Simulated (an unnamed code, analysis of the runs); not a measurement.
# Conductance against length: (C≡C)1 chain with methyl sulfide ends, between Al (111) faces with adatoms, and longer members, part 2 of 5

How fast does the conductance fall as the molecule grows?

unnamed code; DFT PBE, plane waves, PAW; relaxation of a junction, electrodes held but for their tips (the session's first sound run).

So far. Step 2 (Relaxation of the scattering region, 59 atoms, molecule …): The largest force component on a free atom ends at 0.028 eV/Å, under the limit of 0.05. The apex atoms end 5.98 Å apart, and their nearest bridge atoms lie at 3.48 Å (Al–H) and 3.18 Å (Al–S).

## Step 3: Transmission between the leads, 59 atoms, molecule oligoyne 1, methyl sulfide ends, units 1

This step: DFT PBE, plane waves, PAW; transmission of a junction between electrodes (unnamed code).

The cell is now read as a scatterer between two semi-infinite leads, named by two sites one period apart. The scattering states in its self-consistent potential are matched to the leads' states at each energy. A mesh across the current samples the surface zone of the faces.

input.yaml reads:

```yaml
crystal:
  lattice:
    - [8.570134188, 0.0, 0.0]
    - [4.285067094, 7.4219539206, 0.0]
    - [0.0, 0.0, 19.7640377086]
  atoms:
    - { symbol: Al, position: [0.833333333, 0.833333333, 0.0] }
    - { symbol: Al, position: [0.833333333, 0.166666667, 0.0] }
    - { symbol: Al, position: [0.833333333, 0.5, 0.0] }
    - { symbol: Al, position: [0.166666667, 0.833333333, 0.0] }
    - { symbol: Al, position: [0.166666667, 0.166666667, 0.0] }
    - { symbol: Al, position: [0.166666667, 0.5, 0.0] }
    - { symbol: Al, position: [0.5, 0.833333333, 0.0] }
    - { symbol: Al, position: [0.5, 0.166666667, 0.0] }
    - { symbol: Al, position: [0.5, 0.5, 0.0] }
    - { symbol: Al, position: [0.944444444, 0.944444444, 0.118017134] }
    - { symbol: Al, position: [0.944444444, 0.277777778, 0.118017134] }
    - { symbol: Al, position: [0.944444444, 0.611111111, 0.118017134] }
    - { symbol: Al, position: [0.277777778, 0.944444444, 0.118017134] }
    - { symbol: Al, position: [0.277777778, 0.277777778, 0.118017134] }
    - { symbol: Al, position: [0.277777778, 0.611111111, 0.118017134] }
    - { symbol: Al, position: [0.611111111, 0.944444444, 0.118017134] }
    - { symbol: Al, position: [0.611111111, 0.277777778, 0.118017134] }
    - { symbol: Al, position: [0.611111111, 0.611111111, 0.118017134] }
    - { symbol: Al, position: [0.055555556, 0.055555556, 0.236034268] }
    - { symbol: Al, position: [0.055555556, 0.388888889, 0.236034268] }
    - { symbol: Al, position: [0.055555556, 0.722222222, 0.236034268] }
    - { symbol: Al, position: [0.388888889, 0.055555556, 0.236034268] }
    - { symbol: Al, position: [0.388888889, 0.388888889, 0.236034268] }
    - { symbol: Al, position: [0.388888889, 0.722222222, 0.236034268] }
    - { symbol: Al, position: [0.722222222, 0.055555556, 0.236034268] }
    - { symbol: Al, position: [0.722222222, 0.388888889, 0.236034268] }
    - { symbol: Al, position: [0.722222222, 0.722222222, 0.236034268] }
    - { symbol: Al, position: [0.5004013951, 0.4991549814, 0.3472706878] }
    - { symbol: S, position: [0.0439099755, 1.096466013, 0.4399689106] }
    - { symbol: C, position: [-0.0800293198, 0.975700307, 0.4506768679] }
    - { symbol: C, position: [0.2280157567, 0.9753667872, 0.4859791722] }
    - { symbol: C, position: [0.3701879438, 0.8919735302, 0.517810492] }
    - { symbol: S, position: [0.5428359932, 0.7977268892, 0.5712243419] }
    - { symbol: C, position: [0.7262031606, 0.6275952521, 0.5196794833] }
    - { symbol: H, position: [-0.2033005349, 1.0507883424, 0.4205359117] }
    - { symbol: H, position: [-0.0001623307, 0.8382330277, 0.431159674] }
    - { symbol: H, position: [0.8857059288, 0.97573413, 0.5040435356] }
    - { symbol: H, position: [0.6885969319, 0.5323736223, 0.4989929112] }
    - { symbol: H, position: [0.8416094076, 0.5573694201, 0.5539524722] }
    - { symbol: H, position: [0.7585157281, 0.6933579311, 0.4789547366] }
    - { symbol: Al, position: [0.4896842595, 0.5045260804, 0.6500509871] }
    - { symbol: Al, position: [0.277777778, 0.277777778, 0.763965732] }
    - { symbol: Al, position: [0.277777778, 0.611111111, 0.763965732] }
    - { symbol: Al, position: [0.277777778, 0.944444444, 0.763965732] }
    - { symbol: Al, position: [0.611111111, 0.277777778, 0.763965732] }
    - { symbol: Al, position: [0.611111111, 0.611111111, 0.763965732] }
    - { symbol: Al, position: [0.611111111, 0.944444444, 0.763965732] }
    - { symbol: Al, position: [0.944444444, 0.277777778, 0.763965732] }
    - { symbol: Al, position: [0.944444444, 0.611111111, 0.763965732] }
    - { symbol: Al, position: [0.944444444, 0.944444444, 0.763965732] }
    - { symbol: Al, position: [0.388888889, 0.388888889, 0.881982866] }
    - { symbol: Al, position: [0.388888889, 0.722222222, 0.881982866] }
    - { symbol: Al, position: [0.388888889, 0.055555556, 0.881982866] }
    - { symbol: Al, position: [0.722222222, 0.388888889, 0.881982866] }
    - { symbol: Al, position: [0.722222222, 0.722222222, 0.881982866] }
    - { symbol: Al, position: [0.722222222, 0.055555556, 0.881982866] }
    - { symbol: Al, position: [0.055555556, 0.388888889, 0.881982866] }
    - { symbol: Al, position: [0.055555556, 0.722222222, 0.881982866] }
    - { symbol: Al, position: [0.055555556, 0.055555556, 0.881982866] }
kpoints:
  mp_grid: { grid: [4, 4, 1] }
scf:
  occupations: { method: fermi_dirac, width: 0.1 }
hamiltonian:
  xc: pbe
output:
  transmission: { leads: [[50, 8]], e_range: [-0.7, 0.7], de: 0.035, kmesh: [4, 4] }
  dos: { projected: true, e_range: [-5, 4] }
  write_potential: true
  write_density: true
  volumetric_format: npy
```

On the command line:

```
$ dft run input.yaml --threads 16 --pin off --max-ram 61440MiB --backend cuda --events-out ev --progress --plain --runs-dir out --max-vram 78GiB
```

Numbers of over 12 decimals in the logs are rounded to 6 here.

Output:

```text
[...]
Crystal: 59 atoms, lattice volume = 1257.134 Å³
Basis set: ecut = 420 eV, 24613 PW (Γ)
Bands: 147, of which v1, the nominal top of the filled ones, is band 88 counted from 1 (87 counted from 0)
Symmetry: 1 space group operations
[...]
k-points: 10 of 16 (time reversal used)
[...]
SCF iter   1: F=—  HF=-28156.564046 eV  |F-HF|=—  |Δ(HF+E_count)|=         —  Δρ=2.68e-3  dr2=6.12e-1  ethr=1.77e-3  ⟨swp⟩=8.0  Hψ=8874  notcnv=0  defer=104
[...]
SCF iter   6: F=—  HF=-28156.497813 eV  |F-HF|=—  |Δ(HF+E_count)|=   3.53e-4  Δρ=5.85e-5  dr2=7.79e-5  ethr=3.05e-7  ⟨swp⟩=2.0  Hψ=2120  notcnv=0  defer=161
[...]
SCF iter   8: F=—  HF=-28156.498238 eV  |F-HF|=—  |Δ(HF+E_count)|=   3.28e-6  Δρ=7.02e-6  dr2=1.66e-6  ethr=6.66e-9  ⟨swp⟩=2.0  Hψ=2185  notcnv=0  defer=161
[...]
SCF iter  10: F=-28156.498239 eV  HF=-28156.498239 eV  |F-HF|=5.09e-11  |Δ(HF+E_count)|=   3.71e-8  Δρ=1.27e-6  dr2=3.45e-8  ethr=5.71e-11  ⟨swp⟩=23.4  Hψ=6706  notcnv=0
SCF 1 converged in 10 iterations: F = -28156.498239 eV  dr2 = 3.45e-8
[...]
transmission: 29 of 250 steps passed
transmission: 58 of 250 steps passed
[...]
transmission: 250 of 250 steps passed
[...]
SCF converged after 10 iterations
[...]
--- Transmission ---
  basis      : 559 plane waves across, 25 finite elements along
  points     : 10, standing for a mesh of 4 x 4
  on the GPU : 10 of these points
  filling    : by the input's occupations and mesh, since the crystals that have channels conduct as metals do. If one of these is a semiconductor, that mesh has misplaced its level
  energies   : 41 from -0.700000 to 0.700000 eV about the Fermi level, 0.035000 eV apart; the leads are filled to 0.000000 eV, and channels, transmission and decay are at 0.000000 eV
  crystal 0  : Al9, at the sites [50, 8], period 2.3325 Å, over 11.66 Å; its Hamiltonian steps by up to 23.2 meV
    offset         : up to 0.0000 Å between an atom of the period and one for which it stands
    filled         : 30.3 meV over the level at which it is neutral
    channels       : 1.206250e1 a spin
    conductance    : 1.4634e15 S/m² at 300 K; may be off by some 0.0 % by where its bands' edges are placed, 37.2 % from the k-mesh, 0.0 % from the distance to neutral
  junction   : crystal 0 to crystal 0, 0.47 to 17.90 Å
    transmission   : 2.783736e-2 a spin
    conductance    : 4.4863e12 S/m² at 300 K (8.4316e12 on every other point, 4.2791e12 on every other energy)
    error estimate : 4.6 % from the energy spacing and 35.7 % from band edges of the leads and from resonances (wavevectors taken as independent; lower de), 138.6 % from the k-mesh, 54.8 % from the steps of its leads' Hamiltonians or their offsets (lay more layers), 12.1 % from the distance to neutral
    resistance     : 2.2222e-1 Ω µm² beyond half of each lead's own
```

It took 2.2 min on 1 × NVIDIA GB200 with 16 threads of Arm Neoverse V2, shared host; peak memory 10 GiB.

This step gave:

```
energy at zero smearing                                      : -28156.1322 eV
transmission at the energy nearest the Fermi level, one spin : 0.02784
step of the lead's Hamiltonian                               : 23.2 meV
conductance of the junction                                  : 0.03683 G₀
conductance of the bulk lead, a 3×3 cell, mean over the mesh : 12.01 G₀
channels of the bulk lead, one spin, mean over the mesh      : 12.06
```

Transmission, one spin against energy, zero at the Fermi level:

| energy (eV) | transmission, one spin |
| --- | --- |
| -0.700 | 0.0354 |
| -0.665 | 0.0284 |
| -0.630 | 0.0295 |
| -0.595 | 0.0274 |
| -0.560 | 0.0269 |
| -0.525 | 0.0264 |
| -0.490 | 0.0271 |
| -0.455 | 0.0412 |
| -0.420 | 0.0319 |
| -0.385 | 0.027 |
| -0.350 | 0.0250 |
| -0.315 | 0.0239 |
| -0.280 | 0.0237 |
| -0.245 | 0.0238 |
| -0.210 | 0.0241 |
| -0.175 | 0.0241 |
| -0.140 | 0.0255 |
| -0.105 | 0.0244 |
| -0.070 | 0.0268 |
| -0.035 | 0.0735 |
| 0.000 | 0.0278 |
| 0.035 | 0.0247 |
| 0.070 | 0.0246 |
| 0.105 | 0.0246 |
| 0.140 | 0.0247 |
| 0.175 | 0.0259 |
| 0.210 | 0.0267 |
| 0.245 | 0.0269 |
| 0.280 | 0.0269 |
| 0.315 | 0.0280 |
| 0.350 | 0.0347 |
| 0.385 | 0.038 |
| 0.420 | 0.0340 |
| 0.490 | 0.0287 |
| 0.525 | 0.0275 |
| 0.560 | 0.0267 |
| 0.595 | 0.0269 |
| 0.630 | 0.0271 |
| 0.665 | 0.0288 |
| 0.700 | 0.0279 |

The open channels of the lead, one spin by energy, zero at the Fermi level:

energy (eV), open channels of the lead, one spin and a bar from the least value:
```
   -0.700       11.3 #######
   -0.665       12.1 ################
   -0.630       12.1 ################
   -0.595       12.1 ################
   -0.560       10.9 ###
   -0.525       10.9 ###
   -0.490       10.9 ###
   -0.420       10.9 ###
   -0.385       10.9 ###
   -0.350       10.7 
   -0.315       10.9 ###
   -0.280       12.2 ##################
   -0.245       12.4 #####################
   -0.210       12.4 #####################
   -0.175       12.4 #####################
   -0.140       11.2 ######
   -0.105       12.1 ################
   -0.070       12.1 ################
   -0.035       12.1 ################
    0.000       12.1 ################
    0.035       12.1 ################
    0.070       12.1 ################
    0.105       11.3 #######
    0.140       11.3 #######
    0.175       12.4 #####################
    0.210       12.4 #####################
    0.245       12.8 #########################
    0.280       12.8 #########################
    0.315       12.1 ################
    0.350       12.1 ################
    0.385       12.1 ################
    0.420       12.4 #####################
    0.490       12.4 #####################
    0.525       12.4 #####################
    0.560       12.4 #####################
    0.595       12.4 #####################
    0.630       12.4 #####################
    0.665       12.4 #####################
    0.700       13.2 ##############################
```

Table of planar mean of the electrostatic potential energy, less the Fermi level by z:

z (Å), planar mean of the electrostatic potential energy, less the Fermi level (eV) and a bar from the least value:
```
        0      -7.42 
        1      -1.05 ###################
        2      -6.88 ##
        3      -4.46 #########
        4      -4.52 #########
        5      -6.90 ##
        6       1.74 ###########################
        7       2.57 ##############################
        8       2.36 #############################
        9       0.28 #######################
       10      -0.04 ######################
       11       1.45 ###########################
       12       2.52 ##############################
       13       2.49 ##############################
       14       0.58 ########################
       15      -7.30 
       16      -1.87 #################
       17      -6.57 ###
       18      -5.58 ######
       19      -3.35 ############
```

By hand: the program gives 4.4863 × 10^12 S/m² over the cell's cross-section of 63.61 Å² = 6.361 × 10^-19 m², so one cell conducts 2.854 × 10^-6 S. Divided by G0 = 2e²/h = 7.748 × 10^-5 S this is 0.0368 G0, a resistance of 350 kΩ.

The conductance is 0.0368 G₀; the transmission at the nearest energy alone would give 0.0278 G₀, so T(E) varies within the thermal window. The value hangs on where a semilocal functional puts the molecule's levels, which is known only roughly. The lead's Hamiltonian steps by 23.2 meV, which the program lets pass, though it counts in the error estimate. The largest term of the program's error estimate is 139 %, from the k-mesh.

## Step 4: Conductance and thermopower from T(E)

This step: Landauer integrals over the computed T(E), interpolated linearly between its energies (analysis of the runs above).

Conductance and thermopower are moments of T(E) over the thermal window; sliding the window along E stands for a gate that leaves T(E) rigid.

Numbers from this step:

| Quantity | Value |
| --- | --- |
| conductance at 300 K, interpolated from T(E) | 0.03660 G₀ |
| thermopower at 300 K | 31.23 μV/K |
| Lorenz number over L0 | 0.7984 |

T(E) held rigid; rough near sharp steps of T(E). Conductance at 300 K against shift of the leads' level:

| shift of the leads' level (eV) | conductance at 300 K (G₀) |
| --- | --- |
| -0.350 | 0.0261 |
| -0.300 | 0.0244 |
| -0.250 | 0.0240 |
| -0.200 | 0.0243 |
| -0.150 | 0.0256 |
| -0.100 | 0.0302 |
| -0.050 | 0.0401 |
| 0.000 | 0.0366 |
| 0.050 | 0.0278 |
| 0.100 | 0.0253 |
| 0.150 | 0.0254 |
| 0.200 | 0.0263 |
| 0.250 | 0.0272 |
| 0.300 | 0.0291 |
| 0.350 | 0.0328 |

T(E) held rigid; rough near sharp steps of T(E). Table of thermopower at 300 K by shift of the leads' level:

| shift of the leads' level (eV) | thermopower at 300 K (μV/K) |
| --- | --- |
| -0.350 | 14.5 |
| -0.300 | 6.05 |
| -0.250 | -0.0370 |
| -0.200 | -4.97 |
| -0.150 | -15.2 |
| -0.100 | -34.6 |
| -0.050 | -16.6 |
| 0.000 | 31.2 |
| 0.050 | 26.8 |
| 0.100 | 6.21 |
| 0.150 | -2.78 |
| 0.200 | -4.86 |
| 0.250 | -7.05 |
| 0.300 | -14.1 |
| 0.350 | -12.5 |

The two levels move by half the bias each and T(E) is held rigid. Table of current from the zero-bias T(E) by bias:

| bias (V) | current from the zero-bias T(E) (μA) |
| --- | --- |
| 0.000 | 0 |
| 0.100 | 0.277 |
| 0.200 | 0.515 |
| 0.300 | 0.719 |
| 0.400 | 0.916 |
| 0.500 | 1.11 |
| 0.600 | 1.31 |
| 0.700 | 1.53 |
| 0.800 | 1.77 |

By hand, Mott's formula: S = −(π²k²T/3e) d ln T/dE, and π²k²T/3e = 7.33 μV/K × eV at 300 K. The computed T is 0.0268 at -0.070 eV and 0.0246 at +0.070 eV, so d ln T/dE ≈ -0.613 per eV and S ≈ 4.49 μV/K, against 31.2 from the integrals. The two differ since ln T is not straight over the thermal window.

The thermopower is 31.2 μV/K. The Lorenz ratio is 0.80, where the Wiedemann-Franz law gives 1. These values rest on a semilocal level alignment and on the mesh across the current. Moving the level by up to 0.1 eV either way gives -35 to 31 μV/K.

[end of part 2 of 5]

[Logs are printed without paths, hosts, clocks, repeated set-up lines and the standing remarks that a program may print on its own settings, such as how far it seeks lower states.]

[Hosts, paths, dates, database ids (printed as entryN), source tags and the programs' standing remarks are cut or masked in the printed files.]
